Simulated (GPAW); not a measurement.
**FeCoFe MgO3 FeCoFe 001: which magnetic order is lowest**

Wanted: the moments of FeCoFe MgO3 FeCoFe 001 and the energy of each order that was tried.

Method: PBE; plane waves with GPAW's PAW setups, scalar-relativistic, in GPAW 26.7.0.

### Step 1. The structure

The cell holds 12 atoms: 4 Fe, 2 Co, 3 Mg and 3 O. Its edges and angles: a = 2.866 Å, b = 2.866 Å, c = 26.258 Å, α = 90.0°, β = 90.0°, γ = 90.0°. metal(001) layers on top of O at 2.15 A, MgO layers 2.106 A apart, unrelaxed, 12 A of vacuum. Vacuum lies along c.

Coordinates:

```cif
data_structure
_symmetry_space_group_name_H-M 'P 1'
_symmetry_Int_Tables_number 1
_cell_length_a 2.8660
_cell_length_b 2.8660
_cell_length_c 26.2583
_cell_angle_alpha 90.000
_cell_angle_beta 90.000
_cell_angle_gamma 90.000
_cell_volume 215.68
loop_
_atom_site_label
_atom_site_type_symbol
_atom_site_fract_x
_atom_site_fract_y
_atom_site_fract_z
_atom_site_occupancy
Fe1 Fe 0.00000 0.00000 0.22850 1
Co2 Co 0.50000 0.50000 0.28321 1
Fe3 Fe 0.00000 0.00000 0.33792 1
Mg4 Mg 0.50000 0.50000 0.41980 1
O5 O 0.00000 0.00000 0.41980 1
Mg6 Mg 0.00000 0.00000 0.50000 1
O7 O 0.50000 0.50000 0.50000 1
Mg8 Mg 0.50000 0.50000 0.58020 1
O9 O 0.00000 0.00000 0.58020 1
Fe10 Fe 0.00000 0.00000 0.66208 1
Co11 Co 0.50000 0.50000 0.71679 1
Fe12 Fe 0.00000 0.00000 0.77150 1
```

### Step 2. Run 1 (ferro ++++++)

The parallel start comes first: it fits the smallest cell, keeps the most symmetry and shows whether parallel moments form.

File order1.py:

```python
import json
import numpy as np
from ase import Atoms
from ase.parallel import paropen, parprint
from gpaw import GPAW

atoms = Atoms(['Fe', 'Co', 'Fe', 'Mg', 'O', 'Mg', 'O', 'Mg', 'O', 'Fe', 'Co', 'Fe'],
    cell=[[2.866, 0.0, 0.0],
         [0.0, 2.866, 0.0],
         [0.0, 0.0, 26.258318]],
    scaled_positions=[[0.0, 0.0, 0.228499],
         [0.5, 0.5, 0.283209],
         [0.0, 0.0, 0.337918],
         [0.5, 0.5, 0.419797],
         [0.0, 0.0, 0.419797],
         [0.0, 0.0, 0.5],
         [0.5, 0.5, 0.5],
         [0.5, 0.5, 0.580203],
         [0.0, 0.0, 0.580203],
         [0.0, 0.0, 0.662082],
         [0.5, 0.5, 0.716791],
         [0.0, 0.0, 0.771501]],
    pbc=True,
    magmoms=[2.6, 1.8, 2.6, 0.0, 0.0, 0.0, 0.0, 0.0, 0.0, 2.6, 1.8, 2.6])
atoms.calc = GPAW(mode={'name': 'pw', 'ecut': 600},
    xc='PBE',
    kpts={'size': (16, 16, 1), 'gamma': True},
    occupations={'name': 'fermi-dirac', 'width': 0.05},
    convergence={'density': 1e-05, 'energy': 1e-05},
    maxiter=200,
    mixer={'name': 'pulay', 'beta': 0.03, 'nmaxold': 8, 'weight': 100},
    symmetry={'tolerance': 1e-4},
    txt='order1.txt')
e = atoms.get_potential_energy(force_consistent=True)
res = {'free_energy': e, 'energy_sigma0': atoms.get_potential_energy(), 'fermi_energy': atoms.calc.get_fermi_level()}
res['moments'] = atoms.get_magnetic_moments().tolist()
res['total'] = atoms.get_magnetic_moment()
parprint('site moments (muB):', np.round(res['moments'], 3))
parprint(f"total moment: {res['total']:.3f} muB")
parprint(f'free energy: {e:.6f} eV')
atoms.calc.write('order1.gpw')
with paropen('results.json', 'w') as f:
    json.dump(res, f)
```

Run with:

```sh
$ OMP_NUM_THREADS=1 mpirun -n 4 gpaw python order1.py > order1.log
```

The program printed:

```text
site moments (muB): [ 2.984e+00  1.846e+00  2.811e+00 -7.000e-03  2.400e-02  3.000e-03
  2.000e-03 -7.000e-03  2.400e-02  2.811e+00  1.846e+00  2.984e+00]
total moment: 15.603 muB
free energy: -84.005656 eV

--- order1.txt ---
Input parameters:
  mode=PW(ecut=600),
  convergence={'density': 1e-05, 'energy': 1e-05},
  kpts=MonkhorstPack(size=(16, 16, 1), gamma=True),
  maxiter=200,
  mixer=Pulay(name='pulay', nmaxold=8, beta=0.03, weight=100, sigma=0.015, g_ss=None),
  occupations=Occupations(name='fermi-dirac', width=0.05),
  symmetry=Symmetry(tolerance=0.0001),
  xc=XC(name='PBE')

Diagonalizing LCAO Hamiltonian
Converting LCAO to pw mode
   .------.
  /|      |
 * |      |
 | |      |
 | |      |
 | |      |
 | |      |
 | |      |
 | |      |
 Fe|      |
 | |  Co  |
 | |      |
 | |      |
 Fe|      |
 | |  Mg  |
 O |      |
 | |      |
 | |  O   |
 Mg|      |
 | |      |
 | |  Mg  |
 O |      |
 | |      |
 Fe|      |
 | |  Co  |
 | |      |
 | |      |
 Fe|      |
 | |      |
 | |      |
 | |      |
 | |      |
 | .------.
 |/      /
 *------*

Atoms  # Å, Bohr magnetons
|    | symbol |        x |        y |         z |    initial magnetic moments |
|----|--------|----------|----------|-----------|-----------------------------|
|  0 |     Fe | 0.000000 | 0.000000 |  5.999999 | ( 0.0000,  0.0000,  2.6000) |
|  1 |     Co | 1.433000 | 1.433000 |  7.436592 | ( 0.0000,  0.0000,  1.8000) |
|  2 |     Fe | 0.000000 | 0.000000 |  8.873158 | ( 0.0000,  0.0000,  2.6000) |
|  3 |     Mg | 1.433000 | 1.433000 | 11.023163 | ( 0.0000,  0.0000,  0.0000) |
|  4 |      O | 0.000000 | 0.000000 | 11.023163 | ( 0.0000,  0.0000,  0.0000) |
|  5 |     Mg | 0.000000 | 0.000000 | 13.129159 | ( 0.0000,  0.0000,  0.0000) |
|  6 |      O | 1.433000 | 1.433000 | 13.129159 | ( 0.0000,  0.0000,  0.0000) |
|  7 |     Mg | 1.433000 | 1.433000 | 15.235155 | ( 0.0000,  0.0000,  0.0000) |
|  8 |      O | 0.000000 | 0.000000 | 15.235155 | ( 0.0000,  0.0000,  0.0000) |
|  9 |     Fe | 0.000000 | 0.000000 | 17.385160 | ( 0.0000,  0.0000,  2.6000) |
| 10 |     Co | 1.433000 | 1.433000 | 18.821726 | ( 0.0000,  0.0000,  1.8000) |
| 11 |     Fe | 0.000000 | 0.000000 | 20.258319 | ( 0.0000,  0.0000,  2.6000) |

Unit cell  # Å
| periodic |        x |        y |         z |   lengths |    angles |
|----------|----------|----------|-----------|-----------|-----------|
|      yes | 2.866000 | 0.000000 |  0.000000 |  2.866000 | 90.000000 |
|      yes | 0.000000 | 2.866000 |  0.000000 |  2.866000 | 90.000000 |
|      yes | 0.000000 | 0.000000 | 26.258318 | 26.258318 | 90.000000 |

Number of symmetries: 16

BZ-sampling:
  Number of BZ points: 256
  Number of IBZ points: 45

  Monkhorst-Pack size: [16, 16, 1]
  Monkhorst-Pack shift: [0.03125, 0.03125, 0.0]

K-points  # in reciprocal-cell coordinates
|     |                                coordinates |     weight |
|-----|--------------------------------------------|------------|
|   0 | (  0.00000000,   0.00000000,   0.00000000) | 0.00390625 |
|   1 | (  0.06250000,   0.00000000,   0.00000000) | 0.01562500 |
|   2 | (  0.06250000,   0.06250000,   0.00000000) | 0.01562500 |
|   3 | (  0.12500000,   0.00000000,   0.00000000) | 0.01562500 |
|   4 | (  0.12500000,   0.06250000,   0.00000000) | 0.03125000 |
|   5 | (  0.12500000,   0.12500000,   0.00000000) | 0.01562500 |
|   6 | (  0.18750000,   0.00000000,   0.00000000) | 0.01562500 |
|   7 | (  0.18750000,   0.06250000,   0.00000000) | 0.03125000 |
|   8 | (  0.18750000,   0.12500000,   0.00000000) | 0.03125000 |
|   9 | (  0.18750000,   0.18750000,   0.00000000) | 0.01562500 |
| ... |                                            |            |
|  44 | (  0.50000000,   0.50000000,   0.00000000) | 0.00390625 |

Plane wave coefficients: 7264
Cutoff: 600.0 eV

Spin-components: 2 (collinear spins)
Bands:           72
Projectors:      66
Spin-degeneracy: 1
Datatype:        complex128

Parallelization:
  kpt:    4
  domain: 1
  band:   1

Density:
  Valence electrons: 98.0
  Components: 2
  Grid points: [ 18  18 150]
  Charge: 0.0  # |e|

Potential:
  Grid points: [ 18  18 150]

species:
  Fe:
    name:    Iron
    Z:       26.0
    valence: 8
    core:    18
    charge:  0.0  # [|e|]
    compensation charges:
      type: gauss
      rc: 0.33  # [Å]
      lmax: 2
    cutoffs:
      filter: 2.06  # [Å]
      core: 2.67  # [Å]
    projectors
    | kind |    occ | energy [eV] | rcut [Å] |
    |------|--------|-------------|----------|
    |   4s |  2.000 |      -5.291 |    1.164 |
    |   4p |  0.000 |      -1.326 |    1.058 |
    |   3d |  6.000 |      -7.505 |    1.058 |
    |    s |        |      21.920 |    1.164 |
    |    p |        |      25.885 |    1.058 |
    |    d |        |      19.706 |    1.058 |

    Using partial waves for Fe as LCAO basis

  Co:
    name:    Cobalt
    Z:       27.0
    valence: 9
    core:    18
    charge:  0.0  # [|e|]
    compensation charges:
      type: gauss
      rc: 0.32  # [Å]
      lmax: 2
    cutoffs:
      filter: 1.87  # [Å]
      core: 2.55  # [Å]
    projectors
    | kind |    occ | energy [eV] | rcut [Å] |
    |------|--------|-------------|----------|
    |   4s |  2.000 |      -5.469 |    1.005 |
    |   4p |  0.000 |      -1.277 |    1.058 |
    |   3d |  7.000 |      -8.205 |    1.005 |
    |    s |        |      21.742 |    1.005 |
    |    p |        |      25.934 |    1.058 |
    |    d |        |      19.007 |    1.005 |

    Using partial waves for Co as LCAO basis

  Mg:
    name:    Magnesium
    Z:       12.0
    valence: 10
    core:    2
    charge:  0.0  # [|e|]
    compensation charges:
      type: gauss
      rc: 0.33  # [Å]
      lmax: 2
    cutoffs:
      filter: 1.86  # [Å]
      core: 0.54  # [Å]
    projectors
    | kind |    occ | energy [eV] | rcut [Å] |
    |------|--------|-------------|----------|
    |   2s |  2.000 |     -79.840 |    1.090 |
    |   3s |  2.000 |      -4.705 |    1.090 |
    |   2p |  6.000 |     -46.613 |    1.085 |
    |   3p |  0.000 |      -1.330 |    1.085 |
    |    d |        |       0.000 |    1.037 |

    Using partial waves for Mg as LCAO basis

  O:
    name:    Oxygen
    Z:       8.0
    valence: 6
    core:    2
    charge:  0.0  # [|e|]
    compensation charges:
      type: gauss
      rc: 0.21  # [Å]
      lmax: 2
    cutoffs:
      filter: 1.17  # [Å]
      core: 0.83  # [Å]
    projectors
    | kind |    occ | energy [eV] | rcut [Å] |
    |------|--------|-------------|----------|
    |   2s |  2.000 |     -23.961 |    0.688 |
    |   2p |  4.000 |      -9.029 |    0.598 |
    |    s |        |       3.251 |    0.688 |
    |    p |        |      18.182 |    0.598 |
    |    d |        |       0.000 |    0.619 |

    Using partial waves for O as LCAO basis

Reference energy: -236754.729781  # eV

eigensolver:
  PPCG
  Converge bands: occupied
  niter=2

density mixing:
  Pulay-Mixer
  Linear mixing parameters: 0.03
  Old densities: 8
  Fourier metric: weight=100, sigma=0.015

occupation numbers:
  Fermi-Dirac:
    width: 0.0500  # eV

poisson solver:
  ecut: 4800.0  # eV

xc functional:
  name: PBE with 2 nearest neighbor stencil

convergence criteria:
- Maximum integral of absolute [dens]ity change: 1e-05 electrons / valence electron
- Maximum [total energy] change in last 3 cyles: 1e-05 eV / valence electron
- Maximum integral of absolute [eigenst]ate change: 4e-08 eV^2 / valence electron
maximum number of iterations: 200

SCF iterations
|iter     |      energy | eigst |  dens |  magmom |
|---------|-------------|-------|-------|---------|
|iter:   1|       0s |  -89.165865 | +0.47 |       | +14.0245|
|iter:   2|      24s |  -87.769621 | -1.01 | -0.83 | +14.0473|
|iter:   3|      48s |  -87.108915 | -1.73 | -0.92 | +14.0631|
|iter:   4|      71s |  -86.195981 | -1.89 | -0.98 | +14.0997|
|iter:   5|      95s |  -83.621135 | -0.40 | -1.01 | +14.4111|
|iter:   6|     119s |  -83.681928 | -1.76 | -1.26 | +14.4108|
|iter:   7|     143s |  -83.634806 | -2.70 | -1.25 | +14.4398|
|iter:   8|     166s |  -83.696926 | -1.81 | -1.28 | +14.7026|
|iter:   9|     190s |  -83.749553 | -2.05 | -1.40 | +14.8170|
|iter:  10|     214s |  -83.852570 | -2.22 | -1.47 | +15.0734|
[... 26 iterations left out ...]
|iter:  37|     864s |  -83.974277c| -7.55c| -4.33 | +15.6038|
|iter:  38|     877s |  -83.974278c| -7.80c| -4.49 | +15.6037|
|iter:  39|     889s |  -83.974279c| -8.01c| -4.62 | +15.6036|
|iter:  40|     902s |  -83.974278c| -7.69c| -4.64 | +15.6034|
|iter:  41|     915s |  -83.974278c| -7.70c| -4.75 | +15.6033|
|iter:  42|     927s |  -83.974278c| -8.40c| -4.78 | +15.6032|
|iter:  43|     940s |  -83.974279c| -8.29c| -4.85 | +15.6032|
|iter:  44|     953s |  -83.974279c| -8.56c| -4.97 | +15.6032|
|iter:  45|     967s |  -83.974280c| -8.62c| -5.00 | +15.6032|
|iter:  46|     979s |  -83.974280c| -8.86c| -5.06c| +15.6032|

Converged in 46 steps
Energy contributions relative to reference atoms: (reference = -236754.729781)

Energy contributions:
  Kinetic:         100.683527
  Coulomb:         -82.227277
  Zero:              0.272782
  External:          0.000000
  Xc:             -102.671935
  Entropy:          -0.062753
  Spinorbit:         0.000000
  ----------------------------
  Free energy:     -84.005656
  Extrapolated:    -83.974280

dipole moment: (-48.020326, -48.020326, -0.000530)  # |e|*Ang

Total magnetic moment: (0.000000, 0.000000, 15.603202)

Local magnetic moments
|        x |        y |         z |
|----------|----------|-----------|
| 0.000000 | 0.000000 |  2.983567 |  # Fe   0
| 0.000000 | 0.000000 |  1.846031 |  # Co   1
| 0.000000 | 0.000000 |  2.811075 |  # Fe   2
| 0.000000 | 0.000000 | -0.006787 |  # Mg   3
| 0.000000 | 0.000000 |  0.023781 |  # O    4
| 0.000000 | 0.000000 |  0.003310 |  # Mg   5
| 0.000000 | 0.000000 |  0.002035 |  # O    6
| 0.000000 | 0.000000 | -0.006787 |  # Mg   7
| 0.000000 | 0.000000 |  0.023781 |  # O    8
| 0.000000 | 0.000000 |  2.811075 |  # Fe   9
| 0.000000 | 0.000000 |  1.846031 |  # Co  10
| 0.000000 | 0.000000 |  2.983567 |  # Fe  11

Fermi level: 4.038
Eigenvalues  # (at kpt = [0.000, 0.000, 0.000])
| band index |      eig [eV] | occ [0-1] |      eig [eV] | occ [0-1] |
|------------|---------------|-----------|---------------|-----------|
|          0 |       -71.885 |     1.000 |       -71.883 |     1.000 |
|        ... |               |           |               |           |
|         41 |         1.582 |     1.000 |         4.180 |     0.055 |
|         42 |         1.589 |     1.000 |         4.246 |     0.015 |
|         43 |         1.589 |     1.000 |         4.246 |     0.015 |
|         44 |         1.640 |     1.000 |         4.293 |     0.006 |
|         45 |         1.640 |     1.000 |         4.293 |     0.006 |
|         46 |         1.733 |     1.000 |         4.295 |     0.006 |
|         47 |         1.735 |     1.000 |         4.295 |     0.006 |
|         48 |         2.028 |     1.000 |         5.111 |     0.000 |
|         49 |         2.028 |     1.000 |         5.111 |     0.000 |
|         50 |         2.609 |     1.000 |         5.184 |     0.000 |
|         51 |         2.609 |     1.000 |         5.189 |     0.000 |
|         52 |         2.612 |     1.000 |         5.189 |     0.000 |
|         53 |         2.612 |     1.000 |         5.190 |     0.000 |
|         54 |         2.698 |     1.000 |         5.191 |     0.000 |
|         55 |         2.791 |     1.000 |         5.191 |     0.000 |
|         56 |         2.791 |     1.000 |         5.244 |     0.000 |
|        ... |               |           |               |           |
|         71 |        14.305 |     0.000 |        14.738 |     0.000 |

No gap
No difference between direct/indirect transitions
```

Wall time 17 min (4 MPI ranks of Intel Xeon Platinum 8259CL at 2.50GHz (Skylake/Cascade Lake), shared host); peak memory 2 GiB.

Spin moment in the augmentation sphere by atom:

| atom | spin moment in the augmentation sphere (μB) |
| --- | --- |
| Fe1 | 2.98 |
| Co2 | 1.85 |
| Fe3 | 2.81 |
| Mg4 | -0.01 |
| O5 | 0.02 |
| Mg6 | 0.00 |
| O7 | 0.00 |
| Mg8 | -0.01 |
| O9 | 0.02 |
| Fe10 | 2.81 |
| Co11 | 1.85 |
| Fe12 | 2.98 |

Numbers from this step:

- magnetization: 15.60 μB
- final state: ferromagnetic

After 46 cycles the largest moment stands at 2.98 μB.

[end of part 1 of 2]

[Logs and program files are shortened in this print: banners, set-up blocks, solver, clock and traceback lines can be left out without a mark of their own.]

[Logs are printed without paths, hosts, clocks, repeated set-up lines and the standing remarks that a program may print on its own settings, such as how far it seeks lower states.]

[Hosts, paths, dates, database ids (printed as entryN), source tags and the programs' standing remarks are cut or masked in the printed files.]

[Where a cell is said to come from a database of computed structures, the database is the Materials Project.]
